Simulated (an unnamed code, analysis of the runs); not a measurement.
# linear Ag chain: one bond drawn out, part 3 of 4

Aim: how does the conductance of a linear Ag chain fall as one bond is opened?

unnamed code; DFT PBEsol, plane waves, PAW; relaxation of a chain's period (the session's first sound run).

So far, conductance of the junction (G₀): step 4 (the open system, stretch of the bond -0.2 Å) 0.996; step 5 (stretch of the bond 0.3 Å) 0.984. Also conductance of the lead as this run defines it (G₀): step 3 (the wire at its relaxed period) 1.000.

## Step 6: Landauer integrals

This step: Landauer integrals over the computed T(E), interpolated linearly between its energies (analysis of the runs above).

Conductance and thermopower are moments of T(E) over the thermal window; sliding the window along E stands for a gate that leaves T(E) rigid.

This step gave:

| Item | Value |
| --- | --- |
| conductance at 300 K, interpolated from T(E) | 0.9839 G₀ |
| thermopower at 300 K | -0.04714 μV/K |
| Lorenz number over L0 | 0.9990 |

T(E) held rigid; rough near sharp steps of T(E). Table of conductance at 300 K by shift of the leads' level:

| shift of the leads' level (eV) | conductance at 300 K (G₀) |
| --- | --- |
| -1.65 | 0.349 |
| -1.55 | 0.0365 |
| -1.50 | 0.00593 |
| -1.20 | 0.0307 |
| -1.10 | 0.403 |
| -1.05 | 0.640 |
| -0.95 | 0.837 |
| -0.85 | 0.904 |
| -0.80 | 0.923 |
| -0.70 | 0.944 |
| -0.60 | 0.955 |
| -0.55 | 0.960 |
| -0.45 | 0.967 |
| -0.35 | 0.973 |
| -0.30 | 0.976 |
| -0.20 | 0.980 |
| -0.10 | 0.983 |
| -0.05 | 0.983 |
| 0.05 | 0.984 |
| 0.15 | 0.984 |
| 0.25 | 0.983 |
| 0.30 | 0.983 |
| 0.40 | 0.982 |
| 0.50 | 0.982 |
| 0.55 | 0.982 |
| 0.65 | 0.983 |
| 0.75 | 0.983 |
| 0.80 | 0.984 |
| 0.90 | 0.985 |
| 1.00 | 0.986 |
| 1.05 | 0.987 |
| 1.15 | 0.988 |
| 1.25 | 0.989 |
| 1.30 | 0.990 |
| 1.40 | 0.991 |
| 1.50 | 0.991 |
| 1.55 | 0.992 |
| 1.65 | 0.992 |

T(E) held rigid; rough near sharp steps of T(E). Thermopower at 300 K against shift of the leads' level:

shift of the leads' level (eV), thermopower at 300 K (μV/K) and a bar from the least value:
```
    -1.65         77 ######################
    -1.55        279 ##############################
    -1.25       -479 
    -1.15       -184 ############
    -1.00        -18 ##################
    -0.90         -6 ###################
    -0.80         -2 ###################
    -0.70         -1 ###################
    -0.60         -1 ###################
    -0.50         -1 ###################
    -0.40          0 ###################
    -0.25          0 ###################
    -0.15          0 ###################
    -0.05          0 ###################
     0.05          0 ###################
     0.15          0 ###################
     0.25          0 ###################
     0.35          0 ###################
     0.45          0 ###################
     0.60          0 ###################
     0.70          0 ###################
     0.80          0 ###################
     0.90          0 ###################
     1.00          0 ###################
     1.10          0 ###################
     1.20          0 ###################
     1.35          0 ###################
     1.45          0 ###################
     1.55          0 ###################
     1.65          0 ###################
```

The two levels move by half the bias each and T(E) is held rigid. Current from the zero-bias T(E) against bias:

```csv
bias (V),current from the zero-bias T(E) (μA)
0.000,0
0.100,7.62
0.200,15.2
0.300,22.9
0.400,30.5
0.500,38.1
0.600,45.7
0.700,53.3
0.800,60.8
0.900,68.4
1.000,75.9
1.100,83.5
1.200,91.0
1.300,98.5
1.400,106
1.500,113
1.600,121
1.700,128
1.800,135
1.900,143
2.000,150
```

By hand, Mott's formula: S = −(π²k²T/3e) d ln T/dE, and π²k²T/3e = 7.33 μV/K × eV at 300 K. The computed T is 0.983 at -0.075 eV and 0.984 at +0.065 eV, so d ln T/dE ≈ 0.00663 per eV and S ≈ -0.0486 μV/K, against -0.0471 from the integrals.

The thermopower is -0.0471 μV/K. The Lorenz ratio is 1.00, where the Wiedemann-Franz law gives 1. Moving the level by up to 0.1 eV either way gives -0.14 to 0.015 μV/K.

## Step 7: The open system, stretch of the bond 0.7 Å

This step: DFT PBEsol, plane waves, PAW; transmission of a junction in a chain (unnamed code).

The bond is now opened by 0.7 Å, the other bonds kept.

The cell differs from the one that the last finished run ended in (c 31.450 → 31.850 Å).

input.yaml reads:

```yaml
crystal:
  lattice:
    - [7.5, 0.0, 0.0]
    - [0.0, 7.5, 0.0]
    - [0.0, 0.0, 31.8497076544]
  atoms:
    - { symbol: Ag, position: [0.5, 0.5, 0.0] }
    - { symbol: Ag, position: [0.5, 0.5, 0.081501815] }
    - { symbol: Ag, position: [0.5, 0.5, 0.163003629] }
    - { symbol: Ag, position: [0.5, 0.5, 0.244505444] }
    - { symbol: Ag, position: [0.5, 0.5, 0.326007259] }
    - { symbol: Ag, position: [0.5, 0.5, 0.407509073] }
    - { symbol: Ag, position: [0.5, 0.5, 0.510989112] }
    - { symbol: Ag, position: [0.5, 0.5, 0.592490927] }
    - { symbol: Ag, position: [0.5, 0.5, 0.673992741] }
    - { symbol: Ag, position: [0.5, 0.5, 0.755494556] }
    - { symbol: Ag, position: [0.5, 0.5, 0.836996371] }
    - { symbol: Ag, position: [0.5, 0.5, 0.918498185] }
kpoints:
  mp_grid: { grid: [1, 1, 4] }
scf:
  occupations: { method: fermi_dirac, width: 0.05 }
hamiltonian:
  xc: pbesol
output:
  transmission:
    e_range: [-2, 2]
    de: 0.035
    kmesh: [1, 1]
    reduced_basis: true
    leads: [[11, 0]]
  dos: { projected: true, e_range: [-4, 3] }
  write_potential: true
  write_density: true
  volumetric_format: npy
```

On the command line:

```sh
$ dft run input.yaml --threads 4 --pin off --max-ram 8192MiB --backend cpu --events-out ev --progress --plain --runs-dir out
```

Numbers of over 12 decimals in the logs are rounded to 6 here.

The log of the run:

```text
[...]
Crystal: 12 atoms, lattice volume = 1791.546 Å³
Basis set: ecut = 420 eV, 35075 PW (Γ)
Bands: 137, of which v1, the nominal top of the filled ones, is band 114 counted from 1 (113 counted from 0)
Symmetry: 16 space group operations
[...]
k-points: 3 of 4
[...]
basis      : 497 plane waves across, 40 finite elements along
  points     : 1, standing for a mesh of 1 x 1
[...]
filled         : 7.3 meV over the level at which it is neutral
    channels       : 1.000000e0 a spin
[...]
junction   : crystal 0 to crystal 0, -0.60 to 28.65 Å
    transmission   : 8.891856e-1 a spin
[...]
conductance    : 1.2240e14 S/m² at 300 K (1.2240e14 on every other energy)
[...]
resistance     : 9.1017e-4 Ω µm² beyond half of each lead's own
[key lines of the parts left out:]
SCF converged after 8 iterations
Free energy (F): -90245.637502 eV
Fermi energy:    -2.701932 eV
```

Elapsed: 45 s, on 4 threads of Arm Neoverse V2, shared host; peak memory 3.1 GiB.

Transmission, one spin against energy, zero at the Fermi level:

```
energy (eV)  transmission, one spin
     -2.000                   0.571
     -1.790                   0.173
     -1.615                  0.0245
     -1.405                       0
     -1.195                       0
     -0.985                   0.461
     -0.810                   0.679
     -0.600                   0.775
     -0.390                   0.827
     -0.215                   0.869
     -0.005                   0.889
      0.205                   0.883
      0.415                   0.873
      0.590                   0.872
      0.800                   0.882
      1.010                   0.898
      1.185                   0.911
      1.395                   0.923
      1.605                   0.933
      1.815                   0.942
```

The conductance is 0.889 G₀, with 1 channel a spin open in the lead. The conductance is 0.90 times that of the last run that gave one. The lead's Hamiltonian steps by 2.5 meV, which the program lets pass, though it counts in the error estimate.

## Step 8: Transmission between the leads, stretch of the bond 1.2 Å

The bond is now opened by 1.2 Å, the other bonds kept.

The cell differs from the one that the last finished run ended in (c 31.850 → 32.350 Å).

input.yaml, the sections that differ from step 7:

```yaml
crystal:
  lattice:
    - [7.5, 0.0, 0.0]
    - [0.0, 7.5, 0.0]
    - [0.0, 0.0, 32.3497076544]
  atoms:
    - { symbol: Ag, position: [0.5, 0.5, 0.0] }
    - { symbol: Ag, position: [0.5, 0.5, 0.080242115] }
    - { symbol: Ag, position: [0.5, 0.5, 0.160484231] }
    - { symbol: Ag, position: [0.5, 0.5, 0.240726346] }
    - { symbol: Ag, position: [0.5, 0.5, 0.320968461] }
    - { symbol: Ag, position: [0.5, 0.5, 0.401210576] }
    - { symbol: Ag, position: [0.5, 0.5, 0.518547308] }
    - { symbol: Ag, position: [0.5, 0.5, 0.598789424] }
    - { symbol: Ag, position: [0.5, 0.5, 0.679031539] }
    - { symbol: Ag, position: [0.5, 0.5, 0.759273654] }
    - { symbol: Ag, position: [0.5, 0.5, 0.839515769] }
    - { symbol: Ag, position: [0.5, 0.5, 0.919757885] }
# kpoints, scf, hamiltonian, output: as in step 7
```

The log of the run:

```text
[...]
Crystal: 12 atoms, lattice volume = 1819.671 Å³
Basis set: ecut = 420 eV, 35573 PW (Γ)
Bands: 137, of which v1, the nominal top of the filled ones, is band 114 counted from 1 (113 counted from 0)
Symmetry: 16 space group operations
[...]
k-points: 3 of 4
[...]
basis      : 497 plane waves across, 41 finite elements along
  points     : 1, standing for a mesh of 1 x 1
[...]
filled         : 13.4 meV over the level at which it is neutral
    channels       : 1.000000e0 a spin
[...]
junction   : crystal 0 to crystal 0, -0.60 to 29.15 Å
    transmission   : 6.368155e-1 a spin
[...]
conductance    : 8.7530e13 S/m² at 300 K (8.7519e13 on every other energy)
[...]
resistance     : 4.1649e-3 Ω µm² beyond half of each lead's own
[key lines of the parts left out:]
SCF converged after 8 iterations
Free energy (F): -90245.393785 eV
Fermi energy:    -2.712141 eV
```

Run time: 36 s. Hardware: 4 threads; peak memory 3.2 GiB; 2.2 min of CPU time.

The conductance is 0.635 G₀, with 1 channel a spin open in the lead. The conductance is 0.72 times that of the last run that gave one. The lead's Hamiltonian steps by 3.7 meV, which the program lets pass, though it counts in the error estimate.

## Step 9: The open system, stretch of the bond 1.8 Å

The bond is now opened by 1.8 Å, the other bonds kept.

The cell differs from the one that the last finished run ended in (c 32.350 → 32.950 Å).

input.yaml reads:

```yaml
crystal:
  lattice:
    - [7.5, 0.0, 0.0]
    - [0.0, 7.5, 0.0]
    - [0.0, 0.0, 32.9497076544]
  atoms:
    - { symbol: Ag, position: [0.5, 0.5, 0.0] }
    - { symbol: Ag, position: [0.5, 0.5, 0.078780941] }
    - { symbol: Ag, position: [0.5, 0.5, 0.157561882] }
    - { symbol: Ag, position: [0.5, 0.5, 0.236342823] }
    - { symbol: Ag, position: [0.5, 0.5, 0.315123764] }
    - { symbol: Ag, position: [0.5, 0.5, 0.393904704] }
    - { symbol: Ag, position: [0.5, 0.5, 0.527314355] }
    - { symbol: Ag, position: [0.5, 0.5, 0.606095296] }
    - { symbol: Ag, position: [0.5, 0.5, 0.684876236] }
    - { symbol: Ag, position: [0.5, 0.5, 0.763657177] }
    - { symbol: Ag, position: [0.5, 0.5, 0.842438118] }
    - { symbol: Ag, position: [0.5, 0.5, 0.921219059] }
kpoints:
  mp_grid: { grid: [1, 1, 4] }
scf:
  occupations: { method: fermi_dirac, width: 0.05 }
hamiltonian:
  xc: pbesol
output:
  transmission:
    e_range: [-2, 2]
    de: 0.035
    kmesh: [1, 1]
    reduced_basis: true
    leads: [[11, 0]]
  dos: { projected: true, e_range: [-4, 3] }
  write_potential: true
  write_density: true
  volumetric_format: npy
  elf: true
```

The log of the run:

```text
[...]
Crystal: 12 atoms, lattice volume = 1853.421 Å³
Basis set: ecut = 420 eV, 36319 PW (Γ)
Bands: 137, of which v1, the nominal top of the filled ones, is band 114 counted from 1 (113 counted from 0)
Symmetry: 16 space group operations
[...]
k-points: 3 of 4
[...]
basis      : 497 plane waves across, 42 finite elements along
  points     : 1, standing for a mesh of 1 x 1
[...]
filled         : 20.2 meV over the level at which it is neutral
    channels       : 1.000000e0 a spin
[...]
junction   : crystal 0 to crystal 0, -0.60 to 29.75 Å
    transmission   : 2.937212e-1 a spin
[...]
conductance    : 4.0305e13 S/m² at 300 K (4.0296e13 on every other energy)
[...]
resistance     : 1.7551e-2 Ω µm² beyond half of each lead's own
[key lines of the parts left out:]
SCF converged after 9 iterations
Free energy (F): -90245.261878 eV
Fermi energy:    -2.723131 eV
```

Elapsed: 38 s, on 4 threads; peak memory 3.3 GiB.

Table of transmission, one spin by energy, zero at the Fermi level:

```csv
energy (eV),"transmission, one spin"
-2.00,0.00913
-1.90,0.00658
-1.79,0.00228
-1.69,0.00112
-1.58,0
-1.48,0
-1.37,0
-1.23,0
-1.12,0.00547
-1.02,0.0533
-0.92,0.0849
-0.81,0.126
-0.70,0.156
-0.60,0.171
-0.49,0.186
-0.39,0.209
-0.28,0.240
-0.18,0.270
-0.07,0.289
-0.01,0.294
0.07,0.293
0.17,0.285
0.28,0.275
0.38,0.269
0.48,0.267
0.59,0.271
0.69,0.280
0.80,0.294
0.91,0.312
1.01,0.332
1.11,0.353
1.22,0.374
1.36,0.400
1.47,0.419
1.57,0.438
1.68,0.456
1.78,0.476
1.89,0.497
1.99,0.520
```

The conductance is 0.293 G₀, with 1 channel a spin open in the lead. The conductance is 0.46 times that of the last run that gave one. The lead's Hamiltonian steps by 4.5 meV, which the program lets pass, though it counts in the error estimate.

## Step 10: Conductance and thermopower from T(E)

This step: Landauer integrals over the computed T(E), interpolated linearly between its energies (analysis of the runs above).

Numbers from this step:

| Quantity | Value |
| --- | --- |
| conductance at 300 K, interpolated from T(E) | 0.2925 G₀ |
| thermopower at 300 K | -0.6350 μV/K |
| Lorenz number over L0 | 0.9867 |

T(E) held rigid; rough near sharp steps of T(E). Table of conductance at 300 K by shift of the leads' level:

| shift of the leads' level (eV) | conductance at 300 K (G₀) |
| --- | --- |
| -1.15 | 0.00632 |
| -1.05 | 0.0400 |
| -1.00 | 0.0581 |
| -0.90 | 0.0914 |
| -0.85 | 0.110 |
| -0.75 | 0.144 |
| -0.70 | 0.156 |
| -0.60 | 0.171 |
| -0.55 | 0.178 |
| -0.45 | 0.196 |
| -0.40 | 0.207 |
| -0.30 | 0.235 |
| -0.25 | 0.250 |
| -0.15 | 0.275 |
| -0.10 | 0.284 |
| 0.00 | 0.292 |
| 0.05 | 0.292 |
| 0.15 | 0.287 |
| 0.20 | 0.282 |
| 0.30 | 0.274 |
| 0.35 | 0.271 |
| 0.45 | 0.267 |
| 0.50 | 0.268 |
| 0.60 | 0.272 |
| 0.65 | 0.276 |
| 0.75 | 0.288 |
| 0.80 | 0.295 |
| 0.90 | 0.311 |
| 0.95 | 0.320 |
| 1.05 | 0.340 |
| 1.10 | 0.350 |
| 1.20 | 0.370 |
| 1.25 | 0.379 |
| 1.35 | 0.398 |
| 1.40 | 0.408 |
| 1.50 | 0.426 |
| 1.55 | 0.434 |
| 1.65 | 0.452 |

T(E) held rigid; rough near sharp steps of T(E). Table of thermopower at 300 K by shift of the leads' level:

shift of the leads' level (eV), thermopower at 300 K (μV/K) and a bar from the least value:
```
    -1.15       -217 
    -1.00        -43 ########################
    -0.90        -29 ##########################
    -0.75        -14 ############################
    -0.60         -6 #############################
    -0.50         -7 #############################
    -0.35         -9 ############################
    -0.20         -7 #############################
    -0.10         -4 #############################
     0.05          1 ##############################
     0.20          2 ##############################
     0.30          2 ##############################
     0.45          0 ##############################
     0.60         -2 #############################
     0.70         -3 #############################
     0.85         -4 #############################
     1.00         -4 #############################
     1.10         -4 #############################
     1.25         -4 #############################
     1.40         -3 #############################
     1.50         -3 #############################
     1.65         -3 #############################
```

The two levels move by half the bias each and T(E) is held rigid. Table of current from the zero-bias T(E) by bias:

```csv
bias (V),current from the zero-bias T(E) (μA)
0.000,0
0.100,2.26
0.200,4.50
0.300,6.71
0.400,8.85
0.500,10.9
0.600,12.9
0.700,14.9
0.800,16.8
0.900,18.6
1.000,20.3
1.100,22.1
1.200,23.8
1.300,25.5
1.400,27.2
1.500,28.9
1.600,30.6
1.700,32.2
1.800,33.8
1.900,35.3
2.000,36.8
```

The thermopower is -0.635 μV/K. The Lorenz ratio is 0.99, where the Wiedemann-Franz law gives 1. Moving the level by up to 0.1 eV either way gives -3.8 to 1.5 μV/K.

## Step 11: Transmission, stretch of the bond 2.5 Å

This step: DFT PBEsol, plane waves, PAW; transmission of a junction in a chain (unnamed code).

The bond is now opened by 2.5 Å, the other bonds kept.

The cell differs from the one that the last finished run ended in (c 32.950 → 33.650 Å).

input.yaml reads:

```yaml
crystal:
  lattice:
    - [7.5, 0.0, 0.0]
    - [0.0, 7.5, 0.0]
    - [0.0, 0.0, 33.6497076544]
  atoms:
    - { symbol: Ag, position: [0.5, 0.5, 0.0] }
    - { symbol: Ag, position: [0.5, 0.5, 0.077142096] }
    - { symbol: Ag, position: [0.5, 0.5, 0.154284192] }
    - { symbol: Ag, position: [0.5, 0.5, 0.231426287] }
    - { symbol: Ag, position: [0.5, 0.5, 0.308568383] }
    - { symbol: Ag, position: [0.5, 0.5, 0.385710479] }
    - { symbol: Ag, position: [0.5, 0.5, 0.537147425] }
    - { symbol: Ag, position: [0.5, 0.5, 0.614289521] }
    - { symbol: Ag, position: [0.5, 0.5, 0.691431617] }
    - { symbol: Ag, position: [0.5, 0.5, 0.768573713] }
    - { symbol: Ag, position: [0.5, 0.5, 0.845715808] }
    - { symbol: Ag, position: [0.5, 0.5, 0.922857904] }
kpoints:
  mp_grid: { grid: [1, 1, 4] }
scf:
  occupations: { method: fermi_dirac, width: 0.05 }
hamiltonian:
  xc: pbesol
output:
  transmission:
    e_range: [-2, 2]
    de: 0.035
    kmesh: [1, 1]
    reduced_basis: true
    leads: [[11, 0]]
  dos: { projected: true, e_range: [-4, 3] }
  write_potential: true
  write_density: true
  volumetric_format: npy
```

The log of the run:

```text
[...]
Crystal: 12 atoms, lattice volume = 1892.796 Å³
Basis set: ecut = 420 eV, 37049 PW (Γ)
Bands: 137, of which v1, the nominal top of the filled ones, is band 114 counted from 1 (113 counted from 0)
Symmetry: 16 space group operations
[...]
k-points: 3 of 4
[...]
basis      : 497 plane waves across, 43 finite elements along
  points     : 1, standing for a mesh of 1 x 1
[...]
filled         : 24.6 meV over the level at which it is neutral
    channels       : 1.000000e0 a spin
[...]
junction   : crystal 0 to crystal 0, -0.60 to 30.45 Å
    transmission   : 8.169144e-2 a spin
[...]
conductance    : 1.1205e13 S/m² at 300 K (1.1203e13 on every other energy)
[...]
resistance     : 8.1985e-2 Ω µm² beyond half of each lead's own
[key lines of the parts left out:]
SCF converged after 8 iterations
Free energy (F): -90245.215929 eV
Fermi energy:    -2.743193 eV
```

The job ended after 43 s (4 threads; peak memory 3.3 GiB).

The conductance is 0.0813 G₀, with 1 channel a spin open in the lead. The conductance is 0.28 times that of the last run that gave one. The lead's Hamiltonian steps by 4.8 meV, which the program lets pass, though it counts in the error estimate.

## Step 12: The open system, stretch of the bond 3.3 Å

The bond is now opened by 3.3 Å, the other bonds kept.

The cell differs from the one that the last finished run ended in (c 33.650 → 34.450 Å).

input.yaml, the sections that differ from step 11:

```yaml
crystal:
  lattice:
    - [7.5, 0.0, 0.0]
    - [0.0, 7.5, 0.0]
    - [0.0, 0.0, 34.4497076544]
  atoms:
    - { symbol: Ag, position: [0.5, 0.5, 0.0] }
    - { symbol: Ag, position: [0.5, 0.5, 0.075350682] }
    - { symbol: Ag, position: [0.5, 0.5, 0.150701364] }
    - { symbol: Ag, position: [0.5, 0.5, 0.226052046] }
    - { symbol: Ag, position: [0.5, 0.5, 0.301402729] }
    - { symbol: Ag, position: [0.5, 0.5, 0.376753411] }
    - { symbol: Ag, position: [0.5, 0.5, 0.547895907] }
    - { symbol: Ag, position: [0.5, 0.5, 0.623246589] }
    - { symbol: Ag, position: [0.5, 0.5, 0.698597271] }
    - { symbol: Ag, position: [0.5, 0.5, 0.773947954] }
    - { symbol: Ag, position: [0.5, 0.5, 0.849298636] }
    - { symbol: Ag, position: [0.5, 0.5, 0.924649318] }
# kpoints, scf, hamiltonian, output: as in step 11
```

The log of the run:

```text
[...]
Crystal: 12 atoms, lattice volume = 1937.796 Å³
Basis set: ecut = 420 eV, 37891 PW (Γ)
Bands: 137, of which v1, the nominal top of the filled ones, is band 114 counted from 1 (113 counted from 0)
Symmetry: 16 space group operations
[...]
k-points: 3 of 4
[...]
basis      : 497 plane waves across, 44 finite elements along
  points     : 1, standing for a mesh of 1 x 1
[...]
filled         : 26.3 meV over the level at which it is neutral
    channels       : 1.000000e0 a spin
[...]
junction   : crystal 0 to crystal 0, -0.60 to 31.25 Å
    transmission   : 1.579945e-2 a spin
[...]
conductance    : 2.1687e12 S/m² at 300 K (2.1685e12 on every other energy)
[...]
resistance     : 4.5384e-1 Ω µm² beyond half of each lead's own
[key lines of the parts left out:]
SCF converged after 9 iterations
Free energy (F): -90245.205491 eV
Fermi energy:    -2.775016 eV
```

Elapsed: 44 s, on 4 threads; peak memory 3.4 GiB; 2.7 min of CPU time.

The transmission, one spin by energy, zero at the Fermi level:

energy (eV), transmission, one spin and a bar:
```
   -2.000     0.0001 
   -1.790     0.0000 
   -1.615     0.0000 
   -1.405     0.0000 
   -1.195     0.0000 
   -0.985     0.0023 #
   -0.810     0.0048 ##
   -0.600     0.0070 ###
   -0.390     0.0093 ####
   -0.215     0.0128 ######
   -0.005     0.0158 #######
    0.205     0.0159 #######
    0.415     0.0159 #######
    0.590     0.0172 ########
    0.800     0.0206 ##########
    1.010     0.0263 ############
    1.185     0.0323 ###############
    1.395     0.0409 ###################
    1.605     0.0511 ########################
    1.815     0.0640 ##############################
```

The conductance is 0.0157 G₀, with 1 channel a spin open in the lead. The conductance is 0.19 times that of the last run that gave one. The lead's Hamiltonian steps by 4.9 meV, which the program lets pass, though it counts in the error estimate.

(Part 3 of 4 ends here.)

[Logs are printed without paths, hosts, clocks, repeated set-up lines and the standing remarks that a program may print on its own settings, such as how far it seeks lower states.]

[Hosts, paths, dates, database ids (printed as entryN), source tags and the programs' standing remarks are cut or masked in the printed files.]
